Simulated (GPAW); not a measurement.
**Work function of Zr2CCl2 MXene monolayer at several levels**

Wanted: work functions and dipole of Zr2CCl2 MXene monolayer, with the cost of each level.

Method: GPAW, PAW setups; layer in a repeated cell with vacuum, relaxation of atoms and in-plane cell, in the first sound run; inputs show where later runs differ, in GPAW 26.7.0.

Most raw output is cut from this account.

## Step 1: The starting structure

The cell holds 5 atoms: 2 Cl, 2 Zr and 1 C. Its edges and angles: a = 3.289 Å, b = 3.289 Å, c = 22.133 Å, α = 90.0°, β = 90.0°, γ = 120.0°. Vacuum lies along c.

## Step 2: Relaxing the atoms

Forces are removed first; all later runs use this geometry.

run.py

```python
import json
import numpy as np
from ase import Atoms
from ase.filters import FrechetCellFilter
from ase.optimize import BFGS
from gpaw import GPAW, PW

slab = Atoms(
    ['Cl', 'Zr', 'C', 'Zr', 'Cl'],
    positions=[
        [-0.00000, 1.89891, 8.00000],
        [1.64450, 0.94945, 9.76867],
        [0.00000, 0.00000, 11.06642],
        [-0.00000, 1.89891, 12.36417],
        [1.64450, 0.94945, 14.13284]],
    cell=[[3.289, 0.0, 0.0], [-1.6445, 2.84836, 0.0], [0.0, 0.0, 22.1328]],
    pbc=[True, True, True])

slab.calc = GPAW(mode=PW(600), xc='PBE', kpts={'size': (12, 12, 1), 'gamma': True},
                 occupations={'name': 'fermi-dirac', 'width': 0.05}, nbands='160%',
                 convergence={'density': 1e-05}, maxiter=200,
                 symmetry={'tolerance': 1e-3}, txt='slab.txt')
result = {}
# The in-plane cell is free; stress needs a cell that repeats along all three vectors
path = []
opt = BFGS(FrechetCellFilter(slab, mask=[1, 1, 0, 0, 0, 1]), maxstep=0.2)
opt.attach(lambda: path.append((slab.get_potential_energy(), slab.positions.tolist(), slab.get_forces().tolist())))
result['relaxed'] = bool(opt.run(fmax=0.02, steps=45))
result['path'] = path
result['cell'] = slab.cell.tolist()
print('in-plane lattice', slab.cell.cellpar().round(4)[[0, 1, 5]])
energy = slab.get_potential_energy()
fermi = slab.calc.get_fermi_level()
v = slab.calc.get_electrostatic_potential().mean((0, 1)) - fermi
n = slab.calc.get_pseudo_density().mean((0, 1))
L = slab.cell[2, 2]
z = np.arange(len(v)) * L / len(v)
low, high = slab.positions[:, 2].min(), slab.positions[:, 2].max()
below, above = np.interp([low - 5.8, high + 5.8], z, v)
slopes = [np.interp(x, z, np.gradient(v, z)) for x in (low - 5.8, high + 5.8)]
eps = np.array([[slab.calc.get_eigenvalues(k, s) for k in range(len(slab.calc.get_ibz_k_points()))]
                for s in range(slab.calc.get_number_of_spins())]) - fermi
top, bottom = eps[eps < 0].max(), eps[eps > 0].min()
dipole = slab.get_dipole_moment()[2]
print(f'energy {energy:.4f} eV, Fermi level {fermi:.4f} eV, dipole {dipole:.5f} e A')
print(f'potential 5.8 A off the faces, from the Fermi level: lower {below:.4f} eV, upper {above:.4f} eV')
print(f'slope of the potential there: lower {slopes[0]:.5f}, upper {slopes[1]:.5f} eV/A')
print(f'nearest levels on the mesh: {top:.4f} and {bottom:.4f} eV')
print('magnetic moment', round(slab.get_magnetic_moment(), 3))
result.update(energy=energy, fermi=fermi, dipole=dipole, below=below, above=above, slopes=slopes, edges=[top, bottom],
              z=z.tolist(), v=v.tolist(), n=n.tolist(), positions=slab.positions.tolist(),
              forces=slab.get_forces(apply_constraint=False).tolist(), moments=slab.get_magnetic_moments().tolist())
json.dump(result, open('result.json', 'w'))
```

Launch:

```
$ OMP_NUM_THREADS=1 OPENBLAS_NUM_THREADS=1 python run.py
```

Wall time 7.7 min (1 thread of Intel Xeon 6975P-C (Granite Rapids), shared host); peak memory 0.5 GiB.

This step gave:

```
dipole along the normal                    : 7.04e-4 e·Å
levels nearest the Fermi level on the mesh : -0.1563, 0.01535 eV from the Fermi level
```

Electrostatic potential energy of an electron (without an applied field's), less the Fermi level, planar mean against z:

z (Å), electrostatic potential energy of an electron (without an applied field's), less the Fermi level, planar mean (eV) and a bar from the least value:
```
      0.0        4.3 ##############################
      0.5        4.3 ##############################
      1.0        4.3 ##############################
      1.5        4.3 ##############################
      2.0        4.3 ##############################
      2.5        4.3 ##############################
      3.0        4.3 ##############################
      3.5        4.3 ##############################
      4.0        4.3 ##############################
      4.5        4.3 ##############################
      5.0        4.3 ##############################
      5.5        4.3 ##############################
      6.0        4.3 ##############################
      6.5        4.1 ##############################
      7.0        3.2 #############################
      7.5       -1.7 ######################
      8.0      -15.7 ####
      8.5       -7.7 ###############
      9.0       -4.6 ###################
      9.5      -14.2 ######
     10.0      -19.0 
     10.5       -8.9 #############
     11.0      -10.4 ###########
     11.5       -7.7 ###############
     12.0      -16.6 ###
     12.5      -17.3 ##
     13.0       -6.1 #################
     13.5       -5.3 ##################
     14.0      -16.3 ###
     14.5       -4.8 ##################
     15.0        2.6 ############################
     15.5        4.0 ##############################
     16.0        4.3 ##############################
     16.5        4.3 ##############################
     17.0        4.3 ##############################
     17.5        4.3 ##############################
     18.0        4.3 ##############################
     18.5        4.3 ##############################
     19.0        4.3 ##############################
     19.5        4.3 ##############################
     20.0        4.3 ##############################
     20.5        4.3 ##############################
     21.0        4.3 ##############################
     21.5        4.3 ##############################
     22.0        4.3 ##############################
```

The pseudo valence density, planar mean oscillates, so the rows of the table below give means over windows of 1.41 Å about each position, cut where the curve ends. Its maxima inside the range that stand out by 2 % of the span (Å: e/Å³): 8.4: 0.488, 9.8: 1.06, 12.3: 1.06, 13.7: 0.488. Its minima: 9.0: 0.295, 11.1: 0.496, 13.2: 0.295.

The pseudo valence density, planar mean by z; means over each step:

```
z (Å)  pseudo valence density, planar mean (e/Å³)
 3.52                                      1.6e-6
 4.93                                      1.5e-4
 6.34                                      0.0184
 7.75                                       0.358
 9.16                                       0.522
10.57                                       0.634
11.98                                       0.739
13.39                                       0.408
14.80                                       0.231
16.21                                     0.00424
17.62                                      3.7e-5
```

The relaxation lowered the energy of the cell by 0.356 eV (energies extrapolated to zero smearing; the optimiser's log prints free energies). The largest force left on a free atom is 0.0059 eV/Å.

## Step 3: The slab's potential

With the geometry fixed, the planar mean of the potential gives the vacuum level on each side.

This step: GPAW, PAW setups; slab in vacuum (GPAW 26.7.0).

The cell differs from the one that the last finished run ended in (c 22.133 → 21.968 Å).

run.py, as its differences from that of step 2:

```diff
@@ -3,4 +3,2 @@
 from ase import Atoms
-from ase.filters import FrechetCellFilter
-from ase.optimize import BFGS
 from gpaw import GPAW, PW
@@ -10,23 +8,16 @@
     positions=[
-        [-0.00000, 1.89891, 8.00000],
-        [1.64450, 0.94945, 9.76867],
-        [0.00000, 0.00000, 11.06642],
-        [-0.00000, 1.89891, 12.36417],
-        [1.64450, 0.94945, 14.13284]],
-    cell=[[3.289, 0.0, 0.0], [-1.6445, 2.84836, 0.0], [0.0, 0.0, 22.1328]],
-    pbc=[True, True, True])
+        [-0.00000, 1.98339, 8.00000],
+        [1.71766, 0.99169, 9.78917],
+        [0.00000, 0.00000, 10.98407],
+        [-0.00000, 1.98339, 12.17897],
+        [1.71766, 0.99169, 13.96814]],
+    cell=[[3.43532, -0.0, 0.0], [-1.71766, 2.97508, 0.0], [0.0, 0.0, 21.9681]],
+    pbc=[True, True, False])
 
-slab.calc = GPAW(mode=PW(600), xc='PBE', kpts={'size': (12, 12, 1), 'gamma': True},
+slab.calc = GPAW(mode=PW(500), xc='PBE', kpts={'size': (12, 12, 1), 'gamma': True},
                  occupations={'name': 'fermi-dirac', 'width': 0.05}, nbands='160%',
                  convergence={'density': 1e-05}, maxiter=200,
+                 poissonsolver={'dipolelayer': 'xy'},
                  symmetry={'tolerance': 1e-3}, txt='slab.txt')
 result = {}
-# The in-plane cell is free; stress needs a cell that repeats along all three vectors
-path = []
-opt = BFGS(FrechetCellFilter(slab, mask=[1, 1, 0, 0, 0, 1]), maxstep=0.2)
-opt.attach(lambda: path.append((slab.get_potential_energy(), slab.positions.tolist(), slab.get_forces().tolist())))
-result['relaxed'] = bool(opt.run(fmax=0.02, steps=45))
-result['path'] = path
-result['cell'] = slab.cell.tolist()
-print('in-plane lattice', slab.cell.cellpar().round(4)[[0, 1, 5]])
 energy = slab.get_potential_energy()
```

It took 40 s on 1 thread; peak memory 0.28 GiB.

This step gave:

| Quantity | Value |
| --- | --- |
| dipole along the normal | 7.00e-4 e·Å |
| levels nearest the Fermi level on the mesh | -0.1562, 0.01524 eV from the Fermi level |
| upper work function | 4.319 eV |
| lower work function | 4.331 eV |

The electrostatic potential energy of an electron (without an applied field's), less the Fermi level, planar mean by z:

| z (Å) | electrostatic potential energy of an electron (without an applied field's), less the Fermi level, planar mean (eV) |
| --- | --- |
| 0.0 | 4.32 |
| 0.5 | 4.33 |
| 1.0 | 4.33 |
| 1.5 | 4.33 |
| 2.0 | 4.33 |
| 2.5 | 4.33 |
| 3.0 | 4.33 |
| 3.5 | 4.33 |
| 4.0 | 4.33 |
| 4.5 | 4.33 |
| 5.0 | 4.33 |
| 5.5 | 4.32 |
| 6.0 | 4.28 |
| 6.5 | 4.07 |
| 7.0 | 2.86 |
| 7.5 | -3.45 |
| 8.0 | -16.4 |
| 8.5 | -6.00 |
| 9.0 | -5.47 |
| 9.5 | -16.2 |
| 10.0 | -17.6 |
| 10.5 | -8.02 |
| 11.0 | -10.6 |
| 11.5 | -8.29 |
| 12.0 | -18.2 |
| 12.5 | -15.4 |
| 13.0 | -5.06 |
| 13.5 | -6.63 |
| 14.0 | -16.4 |
| 14.5 | -2.76 |
| 15.0 | 3.01 |
| 15.5 | 4.08 |
| 16.0 | 4.27 |
| 16.5 | 4.31 |
| 17.0 | 4.32 |
| 17.5 | 4.32 |
| 18.0 | 4.32 |
| 18.5 | 4.32 |
| 19.0 | 4.32 |
| 19.5 | 4.32 |
| 20.0 | 4.32 |
| 20.5 | 4.32 |
| 21.0 | 4.32 |
| 21.5 | 4.32 |

The pseudo valence density, planar mean oscillates, so the rows of the table below give means over windows of 1.65 Å about each position, cut where the curve ends. Its maxima inside the range that stand out by 2 % of the span (Å: e/Å³): 8.2: 0.491, 9.9: 1.04, 12.1: 1.04, 13.7: 0.491. Its minima: 9.0: 0.296, 11.0: 0.496, 13.0: 0.296.

Table of pseudo valence density, planar mean by z; means over each step:

z (Å), pseudo valence density, planar mean (e/Å³) and a bar:
```
     4.12       0.00 
     5.77       0.00 
     7.42       0.28 #############
     9.07       0.55 #########################
    10.72       0.58 ###########################
    12.37       0.66 ##############################
    14.02       0.39 ##################
    15.67       0.03 #
    17.32       0.00
```

The potential is flat to 5.7e-5 eV/Å where it is read, so the vacuum is wide enough.

## Step 4: Self-consistent run: xc = "LDA"

The same geometry under LDA, to see how far the functional moves the levels against the vacuum.

run.py, as its differences from that of step 3:

```diff
@@ -16,3 +16,3 @@
 
-slab.calc = GPAW(mode=PW(500), xc='PBE', kpts={'size': (12, 12, 1), 'gamma': True},
+slab.calc = GPAW(mode=PW(500), xc='LDA', kpts={'size': (12, 12, 1), 'gamma': True},
                  occupations={'name': 'fermi-dirac', 'width': 0.05}, nbands='160%',
```

Run time: 39 s. Hardware: 1 thread; peak memory 0.28 GiB.

Numbers from this step:

```yaml
dipole_along_the_normal: 7.01e-4 e·Å
levels_nearest_the_fermi_level_on_the_mesh: -0.1469, 0.01131 eV from the Fermi level
upper_work_function: 4.590 eV
lower_work_function: 4.602 eV
```

The electrostatic potential energy of an electron (without an applied field's), less the Fermi level, planar mean oscillates, so the rows of the table below give means over windows of 1.83 Å about each position, cut where the curve ends. Its maxima inside the range that stand out by 2 % of the span (Å: eV): 8.8: -3.54, 10.6: -7.39, 11.4: -7.39, 13.2: -3.55. Its minima: 8.1: -16.2, 9.8: -19.7, 11.0: -10.4, 12.2: -19.7, 13.9: -16.2.

Electrostatic potential energy of an electron (without an applied field's), less the Fermi level, planar mean against z; means over each step:

| z (Å) | electrostatic potential energy of an electron (without an applied field's), less the Fermi level, planar mean (eV) |
| --- | --- |
| 0.92 | 4.60 |
| 2.75 | 4.60 |
| 4.58 | 4.60 |
| 6.41 | 3.90 |
| 8.23 | -7.84 |
| 10.07 | -12.8 |
| 11.89 | -12.8 |
| 13.73 | -7.88 |
| 15.55 | 3.86 |
| 17.38 | 4.59 |
| 19.21 | 4.59 |
| 21.05 | 4.59 |

The pseudo valence density, planar mean oscillates, so the rows of the table below give means over windows of 1.65 Å about each position, cut where the curve ends. Its maxima inside the range that stand out by 2 % of the span (Å: e/Å³): 8.2: 0.491, 9.9: 1.04, 12.1: 1.04, 13.7: 0.491. Its minima: 9.0: 0.298, 10.8: 0.496, 13.0: 0.298.

The pseudo valence density, planar mean by z; means over each step:

| z (Å) | pseudo valence density, planar mean (e/Å³) |
| --- | --- |
| 4.12 | 1.6e-5 |
| 5.77 | 0.00446 |
| 7.42 | 0.280 |
| 9.07 | 0.554 |
| 10.72 | 0.580 |
| 12.37 | 0.657 |
| 14.02 | 0.389 |
| 15.67 | 0.0263 |
| 17.32 | 9.2e-5 |

Force by atom:

```
atom  x (eV/Å)  y (eV/Å)  z (eV/Å)   size
 Cl1     0.000     0.000     0.543  0.543
 Zr2     0.000     0.000     0.094  0.094
  C3     0.000     0.000     0.000  0.000
 Zr4     0.000     0.000    -0.094  0.094
 Cl5     0.000     0.000    -0.543  0.543
```

The upper face's work function is 4.590 eV, against 4.319 eV in the first plane-wave PBE run at this geometry.

## Step 5: Self-consistent run: xc = "vdW-DF2"

The same geometry under vdW-DF2, to see how far the functional moves the levels against the vacuum (the van der Waals functionals take revPBE setups).

run.py, as its differences from that of step 4:

```diff
@@ -16,3 +16,3 @@
 
-slab.calc = GPAW(mode=PW(500), xc='LDA', kpts={'size': (12, 12, 1), 'gamma': True},
+slab.calc = GPAW(mode=PW(500), xc='vdW-DF2', kpts={'size': (12, 12, 1), 'gamma': True},
                  occupations={'name': 'fermi-dirac', 'width': 0.05}, nbands='160%',
```

The job ended after 57 s (1 thread; peak memory 0.48 GiB).

Numbers from this step:

```yaml
dipole_along_the_normal: 6.99e-4 e·Å
levels_nearest_the_fermi_level_on_the_mesh: -0.1592, 0.001255 eV from the Fermi level
upper_work_function: 4.683 eV
lower_work_function: 4.695 eV
```

The upper face's work function is 4.683 eV, against 4.319 eV in the first plane-wave PBE run at this geometry.

## Step 6: OptPBE vdW: xc = "optPBE-vdW"

The same geometry under optPBE-vdW, to see how far the functional moves the levels against the vacuum (the van der Waals functionals take revPBE setups).

run.py, as its differences from that of step 5:

```diff
@@ -16,3 +16,3 @@
 
-slab.calc = GPAW(mode=PW(500), xc='vdW-DF2', kpts={'size': (12, 12, 1), 'gamma': True},
+slab.calc = GPAW(mode=PW(500), xc='optPBE-vdW', kpts={'size': (12, 12, 1), 'gamma': True},
                  occupations={'name': 'fermi-dirac', 'width': 0.05}, nbands='160%',
```

Run time: 51 s. Hardware: 1 thread; peak memory 0.47 GiB.

This step gave:

```
levels nearest the Fermi level on the mesh : -0.1552, 0.008505 eV from the Fermi level
upper work function                        : 4.529 eV
lower work function                        : 4.541 eV
```

Table of electrostatic potential energy of an electron (without an applied field's), less the Fermi level, planar mean by z:

| z (Å) | electrostatic potential energy of an electron (without an applied field's), less the Fermi level, planar mean (eV) |
| --- | --- |
| 0.0 | 4.54 |
| 0.5 | 4.54 |
| 1.0 | 4.54 |
| 1.5 | 4.54 |
| 2.0 | 4.54 |
| 2.5 | 4.54 |
| 3.0 | 4.54 |
| 3.5 | 4.54 |
| 4.0 | 4.54 |
| 4.5 | 4.54 |
| 5.0 | 4.54 |
| 5.5 | 4.53 |
| 6.0 | 4.48 |
| 6.5 | 4.25 |
| 7.0 | 3.00 |
| 7.5 | -3.35 |
| 8.0 | -16.4 |
| 8.5 | -5.99 |
| 9.0 | -5.51 |
| 9.5 | -16.2 |
| 10.0 | -17.6 |
| 10.5 | -8.02 |
| 11.0 | -10.6 |
| 11.5 | -8.30 |
| 12.0 | -18.2 |
| 12.5 | -15.4 |
| 13.0 | -5.09 |
| 13.5 | -6.61 |
| 14.0 | -16.4 |
| 14.5 | -2.67 |
| 15.0 | 3.15 |
| 15.5 | 4.26 |
| 16.0 | 4.48 |
| 16.5 | 4.52 |
| 17.0 | 4.53 |
| 17.5 | 4.53 |
| 18.0 | 4.53 |
| 18.5 | 4.53 |
| 19.0 | 4.53 |
| 19.5 | 4.53 |
| 20.0 | 4.53 |
| 20.5 | 4.53 |
| 21.0 | 4.53 |
| 21.5 | 4.53 |

The upper face's work function is 4.529 eV, against 4.319 eV in the first plane-wave PBE run at this geometry.

## Step 7: Self-consistent run: xc = "revPBE"

The same geometry under revPBE, to see how far the functional moves the levels against the vacuum.

run.py, as its differences from that of step 6:

```diff
@@ -16,3 +16,3 @@
 
-slab.calc = GPAW(mode=PW(500), xc='optPBE-vdW', kpts={'size': (12, 12, 1), 'gamma': True},
+slab.calc = GPAW(mode=PW(500), xc='revPBE', kpts={'size': (12, 12, 1), 'gamma': True},
                  occupations={'name': 'fermi-dirac', 'width': 0.05}, nbands='160%',
```

Wall time 41 s (1 thread); peak memory 0.28 GiB.

This step gave:

```
dipole along the normal                    : 7.00e-4 e·Å
levels nearest the Fermi level on the mesh : -0.1574, 0.01463 eV from the Fermi level
upper work function                        : 4.215 eV
lower work function                        : 4.227 eV
```

The upper face's work function is 4.215 eV, against 4.319 eV in the first plane-wave PBE run at this geometry.

## Step 8: Self-consistent run: xc = "RPBE"

The same geometry under RPBE, to see how far the functional moves the levels against the vacuum.

run.py, as its differences from that of step 7:

```diff
@@ -16,3 +16,3 @@
 
-slab.calc = GPAW(mode=PW(500), xc='revPBE', kpts={'size': (12, 12, 1), 'gamma': True},
+slab.calc = GPAW(mode=PW(500), xc='RPBE', kpts={'size': (12, 12, 1), 'gamma': True},
                  occupations={'name': 'fermi-dirac', 'width': 0.05}, nbands='160%',
```

Wall time 39 s (1 thread); peak memory 0.28 GiB.

Numbers from this step:

```
dipole along the normal                    : 6.99e-4 e·Å
levels nearest the Fermi level on the mesh : -0.1584, 0.01450 eV from the Fermi level
upper work function                        : 4.218 eV
lower work function                        : 4.230 eV
```

The upper face's work function is 4.218 eV, against 4.319 eV in the first plane-wave PBE run at this geometry.

(Part 1 of 2 ends here.)

[Logs are printed without paths, hosts, clocks, repeated set-up lines and the standing remarks that a program may print on its own settings, such as how far it seeks lower states.]

[Hosts, paths, dates, database ids (printed as entryN), source tags and the programs' standing remarks are cut or masked in the printed files.]
